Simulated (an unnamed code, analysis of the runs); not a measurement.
# From contact to tunnelling in a linear K chain, part 3 of 4

How fast does the current decay across a gap in a linear K chain?

unnamed code; DFT PBE, plane waves, PAW; relaxation of a chain's period (the session's first sound run).

So far, conductance of the junction (G₀): step 4 (transmission, stretch of the bond -0.2 Å) 0.998; step 5 (stretch of the bond 0.3 Å) 0.994.

**6. Conductance and thermopower from T(E)**

This step: Landauer integrals over the computed T(E), interpolated linearly between its energies (analysis of the runs above).

Conductance and thermopower are moments of T(E) over the thermal window; sliding the window along E stands for a gate that leaves T(E) rigid.

Numbers from this step:

| Property | Result |
| --- | --- |
| conductance at 300 K, interpolated from T(E) | 0.9942 G₀ |
| thermopower at 300 K | -0.05888 μV/K |
| Lorenz number over L0 | 0.9989 |

T(E) held rigid; rough near sharp steps of T(E). Conductance at 300 K against shift of the leads' level:

| shift of the leads' level (eV) | conductance at 300 K (G₀) |
| --- | --- |
| -0.700 | 0.0320 |
| -0.650 | 0.176 |
| -0.550 | 0.811 |
| -0.500 | 0.917 |
| -0.450 | 0.953 |
| -0.400 | 0.968 |
| -0.300 | 0.982 |
| -0.250 | 0.985 |
| -0.200 | 0.988 |
| -0.150 | 0.991 |
| -0.050 | 0.994 |
| 0.000 | 0.994 |
| 0.050 | 0.994 |
| 0.150 | 0.994 |
| 0.200 | 0.994 |
| 0.250 | 0.995 |
| 0.300 | 0.995 |
| 0.400 | 0.996 |
| 0.450 | 0.997 |
| 0.500 | 0.997 |
| 0.550 | 0.998 |
| 0.650 | 0.999 |
| 0.700 | 0.999 |
| 0.750 | 0.999 |
| 0.800 | 0.999 |
| 0.900 | 1.000 |
| 0.950 | 1.000 |
| 1.000 | 1.000 |
| 1.100 | 1.00 |
| 1.150 | 1.01 |
| 1.200 | 1.10 |
| 1.250 | 1.50 |
| 1.350 | 2.73 |
| 1.400 | 2.83 |
| 1.450 | 2.66 |
| 1.500 | 2.27 |
| 1.600 | 1.97 |
| 1.650 | 1.97 |

T(E) held rigid; rough near sharp steps of T(E). Table of thermopower at 300 K by shift of the leads' level:

| shift of the leads' level (eV) | thermopower at 300 K (μV/K) |
| --- | --- |
| -0.700 | -358 |
| -0.600 | -92.1 |
| -0.550 | -33.2 |
| -0.450 | -4.10 |
| -0.400 | -1.86 |
| -0.300 | -0.679 |
| -0.200 | -0.397 |
| -0.150 | -0.301 |
| -0.050 | -0.125 |
| 0.050 | -0.0152 |
| 0.100 | 0.00403 |
| 0.200 | -0.0176 |
| 0.250 | -0.0430 |
| 0.350 | -0.0815 |
| 0.450 | -0.0837 |
| 0.500 | -0.0757 |
| 0.600 | -0.0571 |
| 0.700 | -0.0442 |
| 0.750 | -0.0395 |
| 0.850 | -0.0293 |
| 0.900 | -0.0224 |
| 1.000 | -0.0364 |
| 1.100 | -1.42 |
| 1.150 | -7.35 |
| 1.250 | -59.1 |
| 1.350 | -13.5 |
| 1.400 | 1.28 |
| 1.500 | 21.7 |
| 1.550 | 9.59 |
| 1.650 | -0.512 |

The two levels move by half the bias each and T(E) is held rigid. Table of current from the zero-bias T(E) by bias:

| bias (V) | current from the zero-bias T(E) (μA) |
| --- | --- |
| 0.000 | 0 |
| 0.100 | 7.70 |
| 0.200 | 15.4 |
| 0.300 | 23.1 |
| 0.400 | 30.8 |
| 0.500 | 38.5 |
| 0.600 | 46.1 |
| 0.700 | 53.8 |
| 0.800 | 61.4 |
| 0.900 | 69.0 |
| 1.000 | 76.5 |
| 1.100 | 83.7 |
| 1.200 | 90.3 |
| 1.300 | 95.5 |
| 1.400 | 99.7 |
| 1.500 | 104 |
| 1.600 | 107 |
| 1.700 | 111 |
| 1.800 | 115 |
| 1.900 | 119 |
| 2.000 | 123 |

By hand, Mott's formula: S = −(π²k²T/3e) d ln T/dE, and π²k²T/3e = 7.33 μV/K × eV at 300 K. The computed T is 0.993 at -0.075 eV and 0.995 at +0.065 eV, so d ln T/dE ≈ 0.00783 per eV and S ≈ -0.0574 μV/K, against -0.0589 from the integrals.

The thermopower is -0.0589 μV/K. The Lorenz ratio is 1.00, where the Wiedemann-Franz law gives 1. Moving the level by up to 0.1 eV either way gives -0.21 to 0.0040 μV/K.

**7. Transmission between the leads, stretch of the bond 0.7 Å**

This step: DFT PBE, plane waves, PAW; transmission of a junction in a chain (unnamed code).

The bond is now opened by 0.7 Å, the other bonds kept.

The cell differs from the one that the last finished run ended in (c 51.010 → 51.410 Å).

input.yaml

```yaml
crystal:
  lattice:
    - [12.0, 0.0, 0.0]
    - [0.0, 12.0, 0.0]
    - [0.0, 0.0, 51.4102774438]
  atoms:
    - { symbol: K, position: [0.5, 0.5, 0.0] }
    - { symbol: K, position: [0.5, 0.5, 0.08219867] }
    - { symbol: K, position: [0.5, 0.5, 0.164397341] }
    - { symbol: K, position: [0.5, 0.5, 0.246596011] }
    - { symbol: K, position: [0.5, 0.5, 0.328794682] }
    - { symbol: K, position: [0.5, 0.5, 0.410993352] }
    - { symbol: K, position: [0.5, 0.5, 0.506807977] }
    - { symbol: K, position: [0.5, 0.5, 0.589006648] }
    - { symbol: K, position: [0.5, 0.5, 0.671205318] }
    - { symbol: K, position: [0.5, 0.5, 0.753403989] }
    - { symbol: K, position: [0.5, 0.5, 0.835602659] }
    - { symbol: K, position: [0.5, 0.5, 0.91780133] }
kpoints:
  mp_grid: { grid: [1, 1, 3] }
scf:
  occupations: { method: fermi_dirac, width: 0.05 }
hamiltonian:
  xc: pbe
output:
  transmission:
    e_range: [-2, 2]
    de: 0.035
    kmesh: [1, 1]
    reduced_basis: true
    leads: [[11, 0]]
  dos: { projected: true, e_range: [-4, 3] }
  write_potential: true
  write_density: true
  volumetric_format: npy
```

Command:

```bash
$ dft run input.yaml --threads 8 --pin off --max-ram 16384MiB --backend cpu --events-out ev --progress --plain --runs-dir out
```

Numbers of over 12 decimals in the logs are rounded to 6 here.

Output:

```text
[...]
Crystal: 12 atoms, lattice volume = 7403.080 Å³
Basis set: ecut = 420 eV, 144635 PW (Γ)
Bands: 66, of which v1, the nominal top of the filled ones, is band 54 counted from 1 (53 counted from 0)
Symmetry: 16 space group operations
[...]
k-points: 2 of 3
[...]
basis      : 1265 plane waves across, 65 finite elements along
  points     : 1, standing for a mesh of 1 x 1
[...]
filled         : 1.9 meV over the level at which it is neutral
    channels       : 1.000000e0 a spin
[...]
junction   : crystal 0 to crystal 0, -2.11 to 45.07 Å
    transmission   : 9.643484e-1 a spin
[...]
conductance    : 5.1841e13 S/m² at 300 K (5.1838e13 on every other energy)
[...]
resistance     : 7.0499e-4 Ω µm² beyond half of each lead's own
[key lines of the parts left out:]
SCF converged after 8 iterations
Free energy (F): -18447.651654 eV
Fermi energy:    -1.919893 eV
```

Elapsed: 2.7 min, on 8 threads of Arm Neoverse V2, shared host; peak memory 6 GiB.

Table of transmission, one spin by energy, zero at the Fermi level:

| energy (eV) | transmission, one spin |
| --- | --- |
| -2.00 | 0 |
| -1.90 | 0 |
| -1.79 | 0 |
| -1.69 | 0 |
| -1.58 | 0 |
| -1.48 | 0 |
| -1.37 | 0 |
| -1.23 | 0 |
| -1.12 | 0 |
| -1.02 | 0 |
| -0.92 | 0 |
| -0.81 | 0 |
| -0.70 | 0 |
| -0.60 | 0.291 |
| -0.49 | 0.727 |
| -0.39 | 0.851 |
| -0.28 | 0.904 |
| -0.18 | 0.938 |
| -0.07 | 0.959 |
| -0.01 | 0.964 |
| 0.07 | 0.965 |
| 0.17 | 0.963 |
| 0.28 | 0.965 |
| 0.38 | 0.972 |
| 0.48 | 0.979 |
| 0.59 | 0.986 |
| 0.69 | 0.990 |
| 0.80 | 0.994 |
| 0.91 | 0.998 |
| 1.01 | 1.000 |
| 1.11 | 1.000 |
| 1.22 | 0.996 |
| 1.36 | 2.53 |
| 1.40 | 2.60 |
| 1.47 | 2.40 |
| 1.57 | 1.81 |
| 1.68 | 1.83 |
| 1.78 | 1.84 |
| 1.89 | 3.38 |
| 1.99 | 3.81 |

The conductance is 0.963 G₀, with 1 channel a spin open in the lead. The conductance is 0.97 times that of the last run that gave one. The lead's Hamiltonian steps by 0.8 meV, which the program lets pass, though it counts in the error estimate.

**8. Transmission, stretch of the bond 1.2 Å**

The bond is now opened by 1.2 Å, the other bonds kept.

The cell differs from the one that the last finished run ended in (c 51.410 → 51.910 Å).

input.yaml, the sections that differ from step 7:

```yaml
crystal:
  lattice:
    - [12.0, 0.0, 0.0]
    - [0.0, 12.0, 0.0]
    - [0.0, 0.0, 51.9102774438]
  atoms:
    - { symbol: K, position: [0.5, 0.5, 0.0] }
    - { symbol: K, position: [0.5, 0.5, 0.081406933] }
    - { symbol: K, position: [0.5, 0.5, 0.162813865] }
    - { symbol: K, position: [0.5, 0.5, 0.244220798] }
    - { symbol: K, position: [0.5, 0.5, 0.32562773] }
    - { symbol: K, position: [0.5, 0.5, 0.407034663] }
    - { symbol: K, position: [0.5, 0.5, 0.511558405] }
    - { symbol: K, position: [0.5, 0.5, 0.592965337] }
    - { symbol: K, position: [0.5, 0.5, 0.67437227] }
    - { symbol: K, position: [0.5, 0.5, 0.755779202] }
    - { symbol: K, position: [0.5, 0.5, 0.837186135] }
    - { symbol: K, position: [0.5, 0.5, 0.918593067] }
# kpoints, scf, hamiltonian, output: as in step 7
```

Output:

```text
[...]
Crystal: 12 atoms, lattice volume = 7475.080 Å³
Basis set: ecut = 420 eV, 146085 PW (Γ)
Bands: 66, of which v1, the nominal top of the filled ones, is band 54 counted from 1 (53 counted from 0)
Symmetry: 16 space group operations
[...]
k-points: 2 of 3
[...]
basis      : 1265 plane waves across, 65 finite elements along
  points     : 1, standing for a mesh of 1 x 1
[...]
filled         : 1.9 meV over the level at which it is neutral
    channels       : 1.000000e0 a spin
[...]
junction   : crystal 0 to crystal 0, -2.11 to 45.57 Å
    transmission   : 8.815916e-1 a spin
[...]
conductance    : 4.7288e13 S/m² at 300 K (4.7279e13 on every other energy)
[...]
resistance     : 2.5621e-3 Ω µm² beyond half of each lead's own
[key lines of the parts left out:]
SCF converged after 9 iterations
Free energy (F): -18447.593285 eV
Fermi energy:    -1.922263 eV
```

The job ended after 2.1 min (8 threads; peak memory 6 GiB; 7.6 min of CPU time).

The transmission, one spin by energy, zero at the Fermi level:

| energy (eV) | transmission, one spin |
| --- | --- |
| -2.000 | 0 |
| -1.895 | 0 |
| -1.790 | 0 |
| -1.685 | 0 |
| -1.615 | 0 |
| -1.510 | 0 |
| -1.405 | 0 |
| -1.300 | 0 |
| -1.195 | 0 |
| -1.090 | 0 |
| -0.985 | 0 |
| -0.915 | 0 |
| -0.810 | 0 |
| -0.705 | 0 |
| -0.600 | 0.108 |
| -0.495 | 0.436 |
| -0.390 | 0.622 |
| -0.285 | 0.729 |
| -0.215 | 0.784 |
| -0.110 | 0.852 |
| -0.005 | 0.882 |
| 0.100 | 0.879 |
| 0.205 | 0.873 |
| 0.310 | 0.884 |
| 0.415 | 0.908 |
| 0.485 | 0.924 |
| 0.590 | 0.944 |
| 0.695 | 0.960 |
| 0.800 | 0.975 |
| 0.905 | 0.987 |
| 1.010 | 0.996 |
| 1.115 | 1.000 |
| 1.185 | 0.998 |
| 1.290 | 1.50 |
| 1.395 | 2.17 |
| 1.500 | 1.48 |
| 1.605 | 1.57 |
| 1.710 | 1.58 |
| 1.815 | 1.71 |
| 1.885 | 2.85 |

The conductance is 0.879 G₀, with 1 channel a spin open in the lead. The conductance is 0.91 times that of the last run that gave one. The lead's Hamiltonian steps by 1.0 meV, which the program lets pass, though it counts in the error estimate.

**9. Transmission, stretch of the bond 1.8 Å**

The bond is now opened by 1.8 Å, the other bonds kept.

The cell differs from the one that the last finished run ended in (c 51.910 → 52.510 Å).

input.yaml

```yaml
crystal:
  lattice:
    - [12.0, 0.0, 0.0]
    - [0.0, 12.0, 0.0]
    - [0.0, 0.0, 52.5102774438]
  atoms:
    - { symbol: K, position: [0.5, 0.5, 0.0] }
    - { symbol: K, position: [0.5, 0.5, 0.08047675] }
    - { symbol: K, position: [0.5, 0.5, 0.160953499] }
    - { symbol: K, position: [0.5, 0.5, 0.241430249] }
    - { symbol: K, position: [0.5, 0.5, 0.321906999] }
    - { symbol: K, position: [0.5, 0.5, 0.402383748] }
    - { symbol: K, position: [0.5, 0.5, 0.517139502] }
    - { symbol: K, position: [0.5, 0.5, 0.597616252] }
    - { symbol: K, position: [0.5, 0.5, 0.678093001] }
    - { symbol: K, position: [0.5, 0.5, 0.758569751] }
    - { symbol: K, position: [0.5, 0.5, 0.839046501] }
    - { symbol: K, position: [0.5, 0.5, 0.91952325] }
kpoints:
  mp_grid: { grid: [1, 1, 3] }
scf:
  occupations: { method: fermi_dirac, width: 0.05 }
hamiltonian:
  xc: pbe
output:
  transmission:
    e_range: [-2, 2]
    de: 0.035
    kmesh: [1, 1]
    reduced_basis: true
    leads: [[11, 0]]
  dos: { projected: true, e_range: [-4, 3] }
  write_potential: true
  write_density: true
  volumetric_format: npy
  elf: true
```

Output:

```text
[...]
Crystal: 12 atoms, lattice volume = 7561.480 Å³
Basis set: ecut = 420 eV, 147695 PW (Γ)
Bands: 66, of which v1, the nominal top of the filled ones, is band 54 counted from 1 (53 counted from 0)
Symmetry: 16 space group operations
[...]
k-points: 2 of 3
[...]
basis      : 1265 plane waves across, 66 finite elements along
  points     : 1, standing for a mesh of 1 x 1
[...]
filled         : 1.9 meV over the level at which it is neutral
    channels       : 1.000000e0 a spin
[...]
junction   : crystal 0 to crystal 0, -2.11 to 46.17 Å
    transmission   : 7.164310e-1 a spin
[...]
conductance    : 3.8261e13 S/m² at 300 K (3.8243e13 on every other energy)
[...]
resistance     : 7.5516e-3 Ω µm² beyond half of each lead's own
[key lines of the parts left out:]
SCF converged after 9 iterations
Free energy (F): -18447.529466 eV
Fermi energy:    -1.922922 eV
```

The job ended after 3.8 min (8 threads; peak memory 6.1 GiB).

The conductance is 0.711 G₀, with 1 channel a spin open in the lead. The conductance is 0.81 times that of the last run that gave one. The lead's Hamiltonian steps by 1.2 meV, which the program lets pass, though it counts in the error estimate.

**10. Conductance and thermopower from T(E), box 12 × 12 × 52.5 Å**

This step: Landauer integrals over the computed T(E), interpolated linearly between its energies (analysis of the runs above).

This step gave:

* conductance at 300 K, interpolated from T(E): 0.7105 G₀
* thermopower at 300 K: -1.734 μV/K
* Lorenz number over L0: 0.9758

T(E) held rigid; rough near sharp steps of T(E). Table of conductance at 300 K by shift of the leads' level:

shift of the leads' level (eV), log10 conductance at 300 K (G₀) and a bar from the least value:
```
   -0.650       -1.8 
   -0.550       -0.9 ##############
   -0.450       -0.6 ###################
   -0.300       -0.3 ######################
   -0.200       -0.2 ########################
   -0.100       -0.2 #########################
    0.000       -0.1 #########################
    0.100       -0.2 #########################
    0.250       -0.2 #########################
    0.350       -0.1 #########################
    0.450       -0.1 ##########################
    0.550       -0.1 ##########################
    0.650       -0.1 ##########################
    0.750        0.0 ###########################
    0.900        0.0 ###########################
    1.000        0.0 ###########################
    1.100        0.0 ###########################
    1.200        0.0 ############################
    1.300        0.1 #############################
    1.450        0.2 ##############################
    1.550        0.1 #############################
    1.650        0.1 #############################
```

T(E) held rigid; rough near sharp steps of T(E). Thermopower at 300 K against shift of the leads' level:

| shift of the leads' level (eV) | thermopower at 300 K (μV/K) |
| --- | --- |
| -0.650 | -254 |
| -0.550 | -85.1 |
| -0.500 | -54.2 |
| -0.400 | -27.8 |
| -0.350 | -21.1 |
| -0.250 | -15.0 |
| -0.150 | -11.1 |
| -0.100 | -8.09 |
| 0.000 | -1.73 |
| 0.050 | 0.314 |
| 0.150 | 0.811 |
| 0.200 | -0.339 |
| 0.300 | -3.12 |
| 0.400 | -4.37 |
| 0.450 | -4.32 |
| 0.550 | -3.67 |
| 0.600 | -3.34 |
| 0.700 | -2.95 |
| 0.800 | -2.72 |
| 0.850 | -2.55 |
| 0.950 | -2.03 |
| 1.000 | -1.70 |
| 1.100 | -1.22 |
| 1.150 | -2.18 |
| 1.250 | -22.3 |
| 1.350 | -12.8 |
| 1.400 | 4.87 |
| 1.500 | 16.8 |
| 1.550 | 3.26 |
| 1.650 | -0.867 |

The two levels move by half the bias each and T(E) is held rigid. The current from the zero-bias T(E) by bias:

| bias (V) | current from the zero-bias T(E) (μA) |
| --- | --- |
| 0.000 | 0 |
| 0.100 | 5.49 |
| 0.200 | 10.9 |
| 0.300 | 16.1 |
| 0.400 | 21.1 |
| 0.500 | 26.0 |
| 0.600 | 30.6 |
| 0.700 | 35.1 |
| 0.800 | 39.5 |
| 0.900 | 43.7 |
| 1.000 | 47.7 |
| 1.100 | 51.5 |
| 1.200 | 55.1 |
| 1.300 | 58.5 |
| 1.400 | 61.9 |
| 1.500 | 65.4 |
| 1.600 | 68.9 |
| 1.700 | 72.5 |
| 1.800 | 76.1 |
| 1.900 | 79.8 |
| 2.000 | 83.6 |

The thermopower is -1.73 μV/K. The Lorenz ratio is 0.98, where the Wiedemann-Franz law gives 1. Moving the level by up to 0.1 eV either way gives -8.1 to 1.1 μV/K.

**11. Transmission between the leads, stretch of the bond 2.5 Å**

This step: DFT PBE, plane waves, PAW; transmission of a junction in a chain (unnamed code).

The bond is now opened by 2.5 Å, the other bonds kept.

The cell differs from the one that the last finished run ended in (c 52.510 → 53.210 Å).

input.yaml

```yaml
crystal:
  lattice:
    - [12.0, 0.0, 0.0]
    - [0.0, 12.0, 0.0]
    - [0.0, 0.0, 53.2102774438]
  atoms:
    - { symbol: K, position: [0.5, 0.5, 0.0] }
    - { symbol: K, position: [0.5, 0.5, 0.07941805] }
    - { symbol: K, position: [0.5, 0.5, 0.158836099] }
    - { symbol: K, position: [0.5, 0.5, 0.238254149] }
    - { symbol: K, position: [0.5, 0.5, 0.317672198] }
    - { symbol: K, position: [0.5, 0.5, 0.397090248] }
    - { symbol: K, position: [0.5, 0.5, 0.523491702] }
    - { symbol: K, position: [0.5, 0.5, 0.602909752] }
    - { symbol: K, position: [0.5, 0.5, 0.682327802] }
    - { symbol: K, position: [0.5, 0.5, 0.761745851] }
    - { symbol: K, position: [0.5, 0.5, 0.841163901] }
    - { symbol: K, position: [0.5, 0.5, 0.92058195] }
kpoints:
  mp_grid: { grid: [1, 1, 3] }
scf:
  occupations: { method: fermi_dirac, width: 0.05 }
hamiltonian:
  xc: pbe
output:
  transmission:
    e_range: [-2, 2]
    de: 0.035
    kmesh: [1, 1]
    reduced_basis: true
    leads: [[11, 0]]
  dos: { projected: true, e_range: [-4, 3] }
  write_potential: true
  write_density: true
  volumetric_format: npy
```

Output:

```text
[...]
Crystal: 12 atoms, lattice volume = 7662.280 Å³
Basis set: ecut = 420 eV, 149697 PW (Γ)
Bands: 66, of which v1, the nominal top of the filled ones, is band 54 counted from 1 (53 counted from 0)
Symmetry: 16 space group operations
[...]
k-points: 2 of 3
[...]
basis      : 1265 plane waves across, 67 finite elements along
  points     : 1, standing for a mesh of 1 x 1
[...]
filled         : 2.1 meV over the level at which it is neutral
    channels       : 1.000000e0 a spin
[...]
junction   : crystal 0 to crystal 0, -2.11 to 46.87 Å
    transmission   : 4.695751e-1 a spin
[...]
conductance    : 2.4921e13 S/m² at 300 K (2.4899e13 on every other energy)
[...]
resistance     : 2.1542e-2 Ω µm² beyond half of each lead's own
[key lines of the parts left out:]
SCF converged after 9 iterations
Free energy (F): -18447.476451 eV
Fermi energy:    -1.921533 eV
```

The job ended after 4.3 min (8 threads; peak memory 6.1 GiB; 10 min of CPU time).

Table of transmission, one spin by energy, zero at the Fermi level:

energy (eV), transmission, one spin and a bar:
```
   -2.000       0.00 
   -1.790       0.00 
   -1.615       0.00 
   -1.405       0.00 
   -1.195       0.00 
   -0.985       0.00 
   -0.810       0.00 
   -0.600       0.01 
   -0.390       0.17 ###
   -0.215       0.30 ######
   -0.005       0.47 ##########
    0.205       0.44 #########
    0.415       0.53 ###########
    0.590       0.64 #############
    0.800       0.78 ################
    1.010       0.91 ###################
    1.185       0.99 ####################
    1.360       1.45 ##############################
    1.395       1.44 ##############################
    1.605       0.80 #################
    1.815       0.86 ##################
```

The conductance is 0.463 G₀, with 1 channel a spin open in the lead. The conductance is 0.65 times that of the last run that gave one. The lead's Hamiltonian steps by 1.5 meV, which the program lets pass, though it counts in the error estimate.

**12. Transmission between the leads, stretch of the bond 3.3 Å**

The bond is now opened by 3.3 Å, the other bonds kept.

The cell differs from the one that the last finished run ended in (c 53.210 → 54.010 Å).

input.yaml, the sections that differ from step 11:

```yaml
crystal:
  lattice:
    - [12.0, 0.0, 0.0]
    - [0.0, 12.0, 0.0]
    - [0.0, 0.0, 54.0102774438]
  atoms:
    - { symbol: K, position: [0.5, 0.5, 0.0] }
    - { symbol: K, position: [0.5, 0.5, 0.07824171] }
    - { symbol: K, position: [0.5, 0.5, 0.15648342] }
    - { symbol: K, position: [0.5, 0.5, 0.234725129] }
    - { symbol: K, position: [0.5, 0.5, 0.312966839] }
    - { symbol: K, position: [0.5, 0.5, 0.391208549] }
    - { symbol: K, position: [0.5, 0.5, 0.530549741] }
    - { symbol: K, position: [0.5, 0.5, 0.608791451] }
    - { symbol: K, position: [0.5, 0.5, 0.687033161] }
    - { symbol: K, position: [0.5, 0.5, 0.765274871] }
    - { symbol: K, position: [0.5, 0.5, 0.84351658] }
    - { symbol: K, position: [0.5, 0.5, 0.92175829] }
# kpoints, scf, hamiltonian, output: as in step 11
```

Output:

```text
[...]
Crystal: 12 atoms, lattice volume = 7777.480 Å³
Basis set: ecut = 420 eV, 151997 PW (Γ)
Bands: 66, of which v1, the nominal top of the filled ones, is band 54 counted from 1 (53 counted from 0)
Symmetry: 16 space group operations
[...]
k-points: 2 of 3
[...]
basis      : 1265 plane waves across, 68 finite elements along
  points     : 1, standing for a mesh of 1 x 1
[...]
filled         : 2.3 meV over the level at which it is neutral
    channels       : 1.000000e0 a spin
[...]
junction   : crystal 0 to crystal 0, -2.11 to 47.67 Å
    transmission   : 2.184260e-1 a spin
[...]
conductance    : 1.1526e13 S/m² at 300 K (1.1511e13 on every other energy)
[...]
resistance     : 6.8176e-2 Ω µm² beyond half of each lead's own
[key lines of the parts left out:]
SCF converged after 10 iterations
Free energy (F): -18447.443498 eV
Fermi energy:    -1.918717 eV
```

Run time: 4.9 min. Hardware: 8 threads; peak memory 6.3 GiB; 12 min of CPU time.

The conductance is 0.214 G₀, with 1 channel a spin open in the lead. The conductance is 0.46 times that of the last run that gave one. The lead's Hamiltonian steps by 1.8 meV, which the program lets pass, though it counts in the error estimate.

(Continued in part 4 of 4.)

[Logs are printed without paths, hosts, clocks, repeated set-up lines and the standing remarks that a program may print on its own settings, such as how far it seeks lower states.]

[Hosts, paths, dates, database ids (printed as entryN), source tags and the programs' standing remarks are cut or masked in the printed files.]
